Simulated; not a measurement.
# Ir chain started as a strip of triangles: one chain at several levels of theory

Wanted: the relaxed geometry and the open channels of the Ir chain started as a strip of triangles, by several methods.

Main program and level: unnamed code; DFT PBE, plane waves, PAW; relaxation of a chain's period, in the first sound run; inputs show where later runs differ.

Most raw output is cut from this account.

In doubt: warnings of the run leave room for a lower electronic state (step 4), so energies may not be the lowest and differences between runs may mislead.

### 1. The structure

The cell holds 2 atoms: 2 Ir. Cell: a = 9.000 Å, b = 7.500 Å, c = 2.759 Å, α = 90.0°, β = 90.0°, γ = 90.0°. Vacuum lies along a and b. The structure's axis is c.

### 2. Relaxing the period, level PBE, cutoff 420 eV

Band widths follow the bond lengths, so the chain is relaxed first. The atoms and the third cell vector are free; the box across stays fixed as vacuum. Moments are seeded so that a magnetic state can form if it lies lower. A Fermi-Dirac smearing is set since the result may be a metal. The pressure printed is a third of the stress's trace over the whole box, vacuum included; only the stress along the axis is relaxed.

File input.yaml:

```yaml
crystal:
  lattice:
    - [9.0, 0.0, 0.0]
    - [0.0, 7.5, 0.0]
    - [0.0, 0.0, 2.75937]
  atoms:
    - { symbol: Ir, position: [0.369026667, 0.5, 0.0], spin: 1.0 }
    - { symbol: Ir, position: [0.630973333, 0.5, 0.5], spin: 1.0 }
magnetization:
  spin_polarized: true
kpoints:
  mp_grid: { grid: [1, 1, 29] }
scf:
  occupations: { method: fermi_dirac, width: 0.05 }
hamiltonian:
  xc: pbe
relax:
  cell: { fix: [a, b, alpha, beta, gamma] }
  max_steps: 60
```

Command:

```bash
$ dft run input.yaml --threads 4 --pin off --max-ram 8192MiB --backend cpu --events-out ev --progress --plain --runs-dir out
```

It took 19 s on 4 threads of Arm Neoverse V2, shared host; peak memory 0.5 GiB.

Relaxation path:

| step | energy less that of the first step (eV) | largest force component (eV/Å) | pressure (GPa) | volume (Å³) |
| --- | --- | --- | --- | --- |
| 1 | 0.0000 | 2.8649 | -4.97 | 186.26 |
| 2 | -0.6869 | 1.6273 | 0.19 | 180.84 |
| 3 | -0.9197 | 0.4644 | -1.13 | 171.66 |
| 4 | -0.9578 | 0.2452 | 0.05 | 166.00 |
| 5 | -0.9559 | 0.2325 | 0.64 | 162.81 |
| 6 | -0.9637 | 0.0411 | -0.16 | 164.82 |
| 7 | -0.9640 | 0.0109 | -0.04 | 164.55 |
| 8 | -0.9640 | 0.0003 | -0.05 | 164.55 |
| 9* | -0.9608 | 0.0008 | -0.05 | 164.55 |

Relaxation steps marked * repeat the geometry before them on a plane-wave basis chosen anew for their cell, so energy and pressure can jump there. Relaxation step 5 was tried and not accepted.

The run keeps the 8 symmetry operations that it works with, so distortions that break them were not tested.

| cell as run | before | after | change |
| --- | --- | --- | --- |
| c (Å) | 2.759 | 2.438 | -11.7 % |

The atoms that moved most (Å, along periodic axes as changes of fractional coordinates times the final cell, across vacuum about the mean position):

| atom | dx | dy | dz | length |
| --- | --- | --- | --- | --- |
| Ir1 | 0.059 | 0.000 | 0.000 | 0.059 |
| Ir2 | -0.059 | 0.000 | 0.000 | 0.059 |

The relaxed structure:

```xyz
2
Lattice="9.0000 0.0000 0.0000 0.0000 7.5000 0.0000 0.0000 0.0000 2.4377" Properties=species:S:1:pos:R:3
Ir    3.3799    3.7500    0.0000
Ir    5.6201    3.7500    1.2189
```

Numbers from this step:

- energy at zero smearing: -23864.6859 eV
- total moment: 1.293 μB
- absolute moment: 1.302 μB
- cell length along the wire: 2.438 Å

Site moment by atom:

| atom | site moment (μB) |
| --- | --- |
| Ir1 | 0.499 |
| Ir2 | 0.499 |

The cell's length comes to 2.438 Å with an absolute moment of 1.30 μB a cell.

### 3. Bands of the perfect wire, level PBE, cutoff 420 eV

This step: DFT PBE, plane waves, PAW; channels and complex bands of a perfect chain.

At the relaxed period the Bloch states of the perfect chain are found at each energy: those that move forward count the open channels, and those that decay describe how a disturbance dies away inside the wire itself. An energy step of 0.035 eV is under the 0.039 eV that the program asks for its thermal average at 300 K.

File input.yaml:

```yaml
crystal:
  lattice:
    - [9.0, 0.0, 0.0]
    - [0.0, 7.5, 0.0]
    - [0.0, 0.0, 2.4377243365]
  atoms:
    - { symbol: Ir, position: [0.375548241, 0.5, 0.0], spin: 0.5 }
    - { symbol: Ir, position: [0.624451759, 0.5, 0.5], spin: 0.5 }
magnetization:
  spin_polarized: true
kpoints:
  mp_grid: { grid: [1, 1, 33] }
  band_path: { path: ["Γ", Z], npoints: 60 }
scf:
  occupations: { method: fermi_dirac, width: 0.05 }
hamiltonian:
  xc: pbe
output:
  transmission:
    e_range: [-2, 2]
    de: 0.035
    kmesh: [1, 1]
    reduced_basis: true
    leads: [[0, 0]]
  dos: { projected: true, e_range: [-6, 4] }
  write_potential: true
  write_density: true
  volumetric_format: npy
  elf: true
```

Elapsed: 56 s, on 4 threads; peak memory 0.73 GiB; 3.1 min of CPU time.

Numbers from this step:

```
energy at zero smearing                                   : -23864.6930 eV
total moment                                              : 1.411 μB
absolute moment                                           : 1.420 μB
channels at the energy nearest the Fermi level, spin up   : 7
channels at the energy nearest the Fermi level, spin down : 9
conductance of the lead as this run defines it            : 7.976 G₀
band gap                                                  : 0 eV
```

Open channels of the lead against energy, zero at the Fermi level:

| energy (eV) | spin up | spin down |
| --- | --- | --- |
| -2.000 | 5 | 4 |
| -1.895 | 5 | 5 |
| -1.790 | 5 | 5 |
| -1.685 | 5 | 5 |
| -1.615 | 7 | 5 |
| -1.510 | 7 | 5 |
| -1.405 | 7 | 5 |
| -1.300 | 7 | 5 |
| -1.195 | 8 | 5 |
| -1.090 | 8 | 7 |
| -0.985 | 8 | 7 |
| -0.915 | 8 | 7 |
| -0.810 | 7 | 7 |
| -0.705 | 8 | 8 |
| -0.600 | 8 | 8 |
| -0.495 | 8 | 8 |
| -0.390 | 9 | 7 |
| -0.285 | 7 | 9 |
| -0.215 | 7 | 8 |
| -0.110 | 7 | 8 |
| -0.005 | 7 | 9 |
| 0.100 | 7 | 9 |
| 0.205 | 7 | 7 |
| 0.310 | 5 | 7 |
| 0.415 | 5 | 7 |
| 0.485 | 5 | 7 |
| 0.590 | 5 | 7 |
| 0.695 | 5 | 5 |
| 0.800 | 4 | 5 |
| 0.905 | 4 | 5 |
| 1.010 | 4 | 5 |
| 1.115 | 4 | 5 |
| 1.185 | 4 | 4 |
| 1.290 | 3 | 4 |
| 1.395 | 3 | 4 |
| 1.500 | 3 | 4 |
| 1.605 | 3 | 3 |
| 1.710 | 3 | 3 |
| 1.815 | 3 | 3 |
| 1.885 | 3 | 3 |

Spin up; the slowest values at each energy, most degenerate partners merged, listed up to 1.5 1/Å. The Im kz of the slowest decaying states by energy, zero at the Fermi level:

| energy (eV) | decay 1 (Å⁻¹) | decay 2 (Å⁻¹) | decay 3 (Å⁻¹) | decay 4 (Å⁻¹) |
| --- | --- | --- | --- | --- |
| -2.000 | 0.190 | 0.323 | 0.615 | 1.00 |
| -1.790 | 0.128 | 0.300 | 0.530 | 0.950 |
| -1.615 | 0.275 | 0.440 | 0.899 | 1.15 |
| -1.405 | 0.236 | 0.285 | 0.826 | 1.12 |
| -1.195 | 0.189 | 0.734 | 1.09 | 1.21 |
| -0.985 | 0.136 | 0.601 | 1.06 | 1.19 |
| -0.810 | 0.0762 | 0.338 | 1.04 | 1.17 |
| -0.600 | 0.0330 | 0.356 | 1.01 | 1.15 |
| -0.390 | 0.325 | 0.979 | 1.12 | 1.16 |
| -0.215 | 0.253 | 0.302 | 0.955 | 1.10 |
| -0.005 | 0.372 | 0.464 | 0.927 | 1.08 |
| 0.205 | 0.452 | 0.557 | 0.900 | 1.05 |
| 0.415 | 0.143 | 0.513 | 0.623 | 0.874 |
| 0.590 | 0.199 | 0.555 | 0.667 | 0.855 |
| 0.800 | 0.0764 | 0.247 | 0.597 | 0.711 |
| 1.010 | 0.163 | 0.287 | 0.633 | 0.747 |
| 1.185 | 0.204 | 0.315 | 0.659 | 0.774 |
| 1.395 | 0.0663 | 0.240 | 0.346 | 0.687 |
| 1.605 | 0.0839 | 0.267 | 0.374 | 0.712 |
| 1.815 | 0.0825 | 0.289 | 0.400 | 0.734 |

Spin down; the slowest values at each energy, most degenerate partners merged, listed up to 1.5 1/Å. Table of Im kz of the slowest decaying states by energy, zero at the Fermi level:

| energy (eV) | decay 1 (Å⁻¹) | decay 2 (Å⁻¹) | decay 3 (Å⁻¹) | decay 4 (Å⁻¹) |
| --- | --- | --- | --- | --- |
| -2.000 | 0.145 | 0.241 | 0.349 | 0.752 |
| -1.790 | 0.232 | 0.337 | 0.693 | 1.08 |
| -1.615 | 0.212 | 0.323 | 0.638 | 1.05 |
| -1.405 | 0.169 | 0.300 | 0.560 | 1.000 |
| -1.195 | 0.0818 | 0.269 | 0.464 | 0.948 |
| -0.985 | 0.230 | 0.331 | 0.888 | 1.11 |
| -0.810 | 0.119 | 0.192 | 0.831 | 1.09 |
| -0.600 | 0.137 | 0.748 | 1.06 | 1.16 |
| -0.390 | 0.0314 | 0.0521 | 0.636 | 1.03 |
| -0.215 | 0.0388 | 0.176 | 0.473 | 1.01 |
| -0.005 | 0.344 | 0.977 | 1.09 | 1.13 |
| 0.205 | 0.171 | 0.308 | 0.948 | 1.06 |
| 0.415 | 0.206 | 0.321 | 0.920 | 1.03 |
| 0.590 | 0.398 | 0.402 | 0.898 | 1.01 |
| 0.800 | 0.126 | 0.467 | 0.510 | 0.873 |
| 1.010 | 0.194 | 0.522 | 0.583 | 0.849 |
| 1.185 | 0.0817 | 0.235 | 0.559 | 0.630 |
| 1.395 | 0.167 | 0.274 | 0.598 | 0.677 |
| 1.605 | 0.0045 | 0.213 | 0.307 | 0.632 |
| 1.815 | 0.0622 | 0.246 | 0.337 | 0.661 |

Electronic bands along the path, in eV, zero at the Fermi level:

| point | up 16 | up 17 | up 18 | up 19 | down 15 | down 16 | down 17 | down 18 |
| --- | --- | --- | --- | --- | --- | --- | --- | --- |
| Γ | -0.77 | -0.48 | 0.75 | 1.22 | -0.46 | -0.26 | -0.09 | 1.13 |
| halfway | -1.54 | -0.72 | -0.71 | -0.23 | -1.13 | -1.08 | -0.35 | -0.21 |
| Z | -0.49 | 0.19 | 0.19 | 4.87 | 0.00 | 0.00 | 0.61 | 0.61 |

Spin density in the ca plane at fractional y = 0.500, with atoms of Ir within 0.2 Å of it.

Values in e/Å³, 24 rows by 13 columns, each cell a mean:
```
0.00 0.00 0.00 0.00 0.00 0.00 0.00 0.00 0.00 0.00 0.00 0.00 0.00
0.00 0.00 0.00 0.00 0.00 0.00 0.00 0.00 0.00 0.00 0.00 0.00 0.00
0.00 0.00 0.00 0.00 0.00 0.00 0.00 0.00 0.00 0.00 0.00 0.00 0.00
0.00 0.00 0.00 0.00 0.00 0.00 0.00 0.00 0.00 0.00 0.00 0.00 0.00
0.00 0.00 0.00 0.01 0.01 0.01 0.01 0.01 0.01 0.01 0.01 0.00 0.00
0.01 0.01 0.01 0.01 0.02 0.03 0.03 0.03 0.03 0.02 0.01 0.01 0.01
0.01 0.01 0.02 0.03 0.05 0.07 0.09 0.09 0.07 0.05 0.03 0.02 0.01
0.01 0.01 0.02 0.05 0.08 0.11 0.14 0.14 0.11 0.08 0.05 0.02 0.01
0.00 0.01 0.04 0.09 0.10 0.11 0.17 0.17 0.11 0.10 0.09 0.04 0.01
0.00 0.01 0.03 0.07 0.10 0.13 0.19 0.19 0.13 0.10 0.07 0.03 0.01
0.00 0.00 0.01 0.02 0.05 0.09 0.13 0.13 0.09 0.05 0.02 0.01 0.00
0.01 0.00 0.00 0.00 0.01 0.02 0.03 0.03 0.02 0.01 0.00 0.00 0.00
0.08 0.07 0.04 0.01 0.00 0.00 0.00 0.00 0.00 0.00 0.01 0.04 0.07
0.19 0.16 0.11 0.07 0.03 0.01 0.00 0.00 0.01 0.03 0.07 0.11 0.16
0.19 0.15 0.11 0.10 0.06 0.02 0.01 0.01 0.02 0.06 0.10 0.11 0.15
0.17 0.13 0.10 0.09 0.05 0.02 0.01 0.01 0.02 0.05 0.09 0.10 0.13
0.12 0.11 0.08 0.05 0.03 0.02 0.01 0.01 0.02 0.03 0.05 0.08 0.11
0.05 0.05 0.04 0.03 0.02 0.01 0.01 0.01 0.01 0.02 0.03 0.04 0.05
0.02 0.02 0.01 0.01 0.01 0.01 0.01 0.01 0.01 0.01 0.01 0.01 0.02
0.00 0.00 0.00 0.00 0.00 0.00 0.00 0.00 0.00 0.00 0.00 0.00 0.00
0.00 0.00 0.00 0.00 0.00 0.00 0.00 0.00 0.00 0.00 0.00 0.00 0.00
0.00 0.00 0.00 0.00 0.00 0.00 0.00 0.00 0.00 0.00 0.00 0.00 0.00
0.00 0.00 0.00 0.00 0.00 0.00 0.00 0.00 0.00 0.00 0.00 0.00 0.00
0.00 0.00 0.00 0.00 0.00 0.00 0.00 0.00 0.00 0.00 0.00 0.00 0.00
```
Columns run along c (2.4 Å), rows up along a (9.0 Å). Atoms in or near the plane, at fractional coordinates: Ir at (0.00, 0.38), Ir at (0.50, 0.62).

Valence density in the ca plane at fractional y = 0.500, with atoms of Ir within 0.2 Å of it. It is the smooth field of the valence electrons, not physical close to the nuclei.

Ten even steps from '_' (0.0 e/Å³) to '@' (9.0 e/Å³), each cell a mean:
```
__________________________
__________________________
__________________________
__________________________
__________________________
__________________________
________............______
____..::==**####**==::..__
____..==##@@@@@@@@##==..__
____..--**%%@@@@%%**--..__
______..::--====--::..____
____________....__________
::::....____________....::
####++--..________..--++##
@@@@%%++::..____..::++%%@@
@@@@##==::..____..::==##@@
==--::..____________..::--
__________________________
__________________________
__________________________
__________________________
__________________________
__________________________
__________________________
```
Columns run along c (2.4 Å), rows up along a (9.0 Å). Atoms in or near the plane, at fractional coordinates: Ir at (0.00, 0.38), Ir at (0.50, 0.62).

Electrostatic potential energy in the ca plane at fractional y = 0.500, with atoms of Ir within 0.2 Å of it. With pseudopotentials it is smooth inside the atoms' cores, unlike the true potential.

Values in eV, 24 rows by 13 columns, each cell a mean:
```
  5   5   5   5   5   5   5   5   5   5   5   5   5
  5   5   5   5   5   5   5   5   5   5   5   5   5
  5   5   5   5   5   5   5   5   5   5   5   5   5
  4   4   4   4   4   4   4   4   4   4   4   4   4
  4   4   4   3   3   2   2   2   2   3   3   4   4
  3   2   1   0  -2  -3  -4  -4  -3  -2   0   1   2
  0  -1  -4  -9 -17 -25 -29 -29 -25 -17  -9  -4  -1
 -4  -6 -16 -33 -48 -58 -63 -63 -58 -48 -33 -16  -6
 -7 -12 -28 -49 -64 -74 -74 -74 -74 -64 -49 -28 -12
 -6 -10 -23 -43 -58 -68 -71 -71 -68 -58 -43 -23 -10
 -3  -5 -10 -20 -32 -42 -47 -47 -42 -32 -20 -10  -5
 -6  -5  -6  -6  -9 -11 -13 -13 -11  -9  -6  -6  -5
-30 -28 -22 -15  -8  -5  -3  -3  -5  -8 -15 -22 -28
-64 -61 -54 -41 -25 -11  -5  -5 -11 -25 -41 -54 -61
-74 -74 -70 -57 -39 -19  -8  -8 -19 -39 -57 -70 -74
-72 -71 -65 -52 -33 -15  -7  -7 -15 -33 -52 -65 -71
-47 -45 -37 -25 -13  -5  -2  -2  -5 -13 -25 -37 -45
-12 -11  -8  -5  -2   1   2   2   1  -2  -5  -8 -11
  0   0   1   2   2   3   3   3   3   2   2   1   0
  3   3   3   4   4   4   4   4   4   4   4   3   3
  4   4   4   4   5   5   5   5   5   5   4   4   4
  5   5   5   5   5   5   5   5   5   5   5   5   5
  5   5   5   5   5   5   5   5   5   5   5   5   5
  5   5   5   5   5   5   5   5   5   5   5   5   5
```
Columns run along c (2.4 Å; values clipped at the 3rd and 97th percentile), rows up along a (9.0 Å). Atoms in or near the plane, at fractional coordinates: Ir at (0.00, 0.38), Ir at (0.50, 0.62).

By hand: the program gives 9.1558 × 10^14 S/m² over the cell's cross-section of 67.50 Å² = 6.750 × 10^-19 m², so one cell conducts 6.180 × 10^-4 S. Divided by G0 = 2e²/h = 7.748 × 10^-5 S this is 7.98 G0, a resistance of 1.62 kΩ.

At the computed energy nearest the Fermi level there are 7 spin-up and 9 spin-down channels, and the thermal average gives 7.98 G₀.

### 4. Relaxation of atoms and period

This step: DFT PBEsol, plane waves, PAW; relaxation of a chain's period.

The relaxation is repeated under another functional. PBEsol weakens PBE's gradient terms and usually lands between LDA and PBE.

input.yaml, the sections that differ from step 3:

```yaml
crystal:
  lattice:
    - [9.0, 0.0, 0.0]
    - [0.0, 7.5, 0.0]
    - [0.0, 0.0, 2.75937]
  atoms:
    - { symbol: Ir, position: [0.369026667, 0.5, 0.0], spin: 1.0 }
    - { symbol: Ir, position: [0.630973333, 0.5, 0.5], spin: 1.0 }
kpoints:
  mp_grid: { grid: [1, 1, 29] }
hamiltonian:
  xc: pbesol
relax:
  cell: { fix: [a, b, alpha, beta, gamma] }
  max_steps: 60
# magnetization, scf: as in step 3
# output: removed
```

Run time: 26 s. Hardware: 4 threads; peak memory 0.5 GiB.

The steps of the relaxation:

| step | energy less that of the first step (eV) | largest force component (eV/Å) | pressure (GPa) | volume (Å³) |
| --- | --- | --- | --- | --- |
| 1 | 0.0000 | 3.3043 | -5.82 | 186.26 |
| 2 | -0.9580 | 0.9196 | -0.84 | 180.92 |
| 3 | -1.2105 | 0.2002 | -1.15 | 171.86 |
| 4 | -1.2984 | 0.4247 | 0.69 | 162.78 |
| 5 | -1.3027 | 0.0068 | -0.35 | 164.61 |
| 6 | -1.3049 | 0.1047 | 0.22 | 163.10 |
| 7 | -1.3058 | 0.0039 | -0.03 | 163.50 |
| 8* | -1.3031 | 0.0039 | -0.02 | 163.50 |
| 9 | -1.3031 | 0.0002 | -0.05 | 163.56 |
| 10* | -1.3031 | 0.0002 | -0.05 | 163.56 |

Relaxation steps marked * repeat the geometry before them on a plane-wave basis chosen anew for their cell, so energy and pressure can jump there.

The run keeps the 8 symmetry operations that it works with, so distortions that break them were not tested.

| cell as run | before | after | change |
| --- | --- | --- | --- |
| c (Å) | 2.759 | 2.423 | -12.2 % |

The atoms that moved most (Å, along periodic axes as changes of fractional coordinates times the final cell, across vacuum about the mean position):

| atom | dx | dy | dz | length |
| --- | --- | --- | --- | --- |
| Ir1 | 0.090 | 0.000 | 0.000 | 0.090 |
| Ir2 | -0.090 | 0.000 | 0.000 | 0.090 |

Final coordinates:

```xyz
2
Lattice="9.0000 0.0000 0.0000 0.0000 7.5000 0.0000 0.0000 0.0000 2.4232" Properties=species:S:1:pos:R:3
Ir    3.4110    3.7500    0.0000
Ir    5.5890    3.7500    1.2116
```

The cell's length comes to 2.423 Å, -0.6 % against the first run, with no moment. That is -12 % against the start, more than a small adjustment.

The cell shrank by 12.2 % in its periodic edges. First to last step the energy falls by 1.303 eV, across changes of basis; the largest move, 0.09 Å, is that of Ir1 and 1 other atom alike.

### 5. The wire at its relaxed period, level PBEsol, cutoff 420 eV

This step: DFT PBEsol, plane waves, PAW; channels and complex bands of a perfect chain.

The channels are counted again under PBEsol, at the period that it gave.

File input.yaml:

```yaml
crystal:
  lattice:
    - [9.0, 0.0, 0.0]
    - [0.0, 7.5, 0.0]
    - [0.0, 0.0, 2.4231589102]
  atoms:
    - { symbol: Ir, position: [0.379004132, 0.5, 0.0] }
    - { symbol: Ir, position: [0.620995868, 0.5, 0.5] }
kpoints:
  mp_grid: { grid: [1, 1, 34] }
  band_path: { path: ["Γ", Z], npoints: 60 }
scf:
  occupations: { method: fermi_dirac, width: 0.05 }
hamiltonian:
  xc: pbesol
output:
  transmission:
    e_range: [-2, 2]
    de: 0.035
    kmesh: [1, 1]
    reduced_basis: true
    leads: [[0, 0]]
  dos: { projected: true, e_range: [-6, 4] }
```

It took 25 s on 4 threads; peak memory 0.69 GiB.

At the computed energy nearest the Fermi level there are 7 channels a spin, and the thermal average gives 7.14 G₀.

### 6. Relaxation of atoms and period, cutoff 500 eV

This step: DFT r2SCAN, plane waves, PAW; relaxation of a chain's period.

The relaxation is repeated under another functional. r2SCAN also reads the kinetic-energy density; it often gives larger moments and wider gaps than PBE, at a higher cost. Against the first PBE run of this kind, the cutoff is 500 eV against 420.

File input.yaml:

```yaml
crystal:
  lattice:
    - [9.0, 0.0, 0.0]
    - [0.0, 7.5, 0.0]
    - [0.0, 0.0, 2.75937]
  atoms:
    - { symbol: Ir, position: [0.369026667, 0.5, 0.0], spin: 1.0 }
    - { symbol: Ir, position: [0.630973333, 0.5, 0.5], spin: 1.0 }
magnetization:
  spin_polarized: true
kpoints:
  mp_grid: { grid: [1, 1, 29] }
scf:
  occupations: { method: fermi_dirac, width: 0.05 }
hamiltonian:
  xc: r2scan
relax:
  cell: { fix: [a, b, alpha, beta, gamma] }
  max_steps: 60
```

Run time: 76 s. Hardware: 4 threads; peak memory 0.97 GiB.

Relaxation path:

| step | energy less that of the first step (eV) | largest force component (eV/Å) | pressure (GPa) | volume (Å³) |
| --- | --- | --- | --- | --- |
| 1 | 0.0000 | 2.9892 | -4.91 | 186.26 |
| 2 | -0.7622 | 1.3690 | 0.10 | 181.43 |
| 3 | -0.9366 | 0.9240 | -1.46 | 172.35 |
| 4 | -0.9713 | 0.0196 | 0.06 | 167.85 |
| 5 | -0.9731 | 0.1310 | -0.05 | 168.96 |
| 6 | -0.9756 | 0.0287 | -0.11 | 170.22 |
| 7 | -0.9757 | 0.0060 | -0.03 | 169.97 |
| 8* | -0.9742 | 0.0058 | -0.04 | 169.97 |

Relaxation steps marked * repeat the geometry before them on a plane-wave basis chosen anew for their cell, so energy and pressure can jump there.

Forces are held to the 8 operations that the run works with; a distortion that breaks them can't arise in this run.

| cell as run | before | after | change |
| --- | --- | --- | --- |
| c (Å) | 2.759 | 2.518 | -8.7 % |

The atoms that moved most (Å, along periodic axes as changes of fractional coordinates times the final cell, across vacuum about the mean position):

| atom | dx | dy | dz | length |
| --- | --- | --- | --- | --- |
| Ir1 | 0.119 | 0.000 | 0.000 | 0.119 |
| Ir2 | -0.119 | 0.000 | 0.000 | 0.119 |

Final coordinates:

```xyz
2
Lattice="9.0000 0.0000 0.0000 0.0000 7.5000 0.0000 0.0000 0.0000 2.5181" Properties=species:S:1:pos:R:3
Ir    3.4398    3.7500    0.0000
Ir    5.5602    3.7500    1.2591
```

The cell's length comes to 2.518 Å, +3.3 % against the first run, with an absolute moment of 3.08 μB a cell.

(Part 1 of 2 ends here.)

[Logs are printed without paths, hosts, clocks, repeated set-up lines and the standing remarks that a program may print on its own settings, such as how far it seeks lower states.]

[Hosts, paths, dates, database ids (printed as entryN), source tags and the programs' standing remarks are cut or masked in the printed files.]
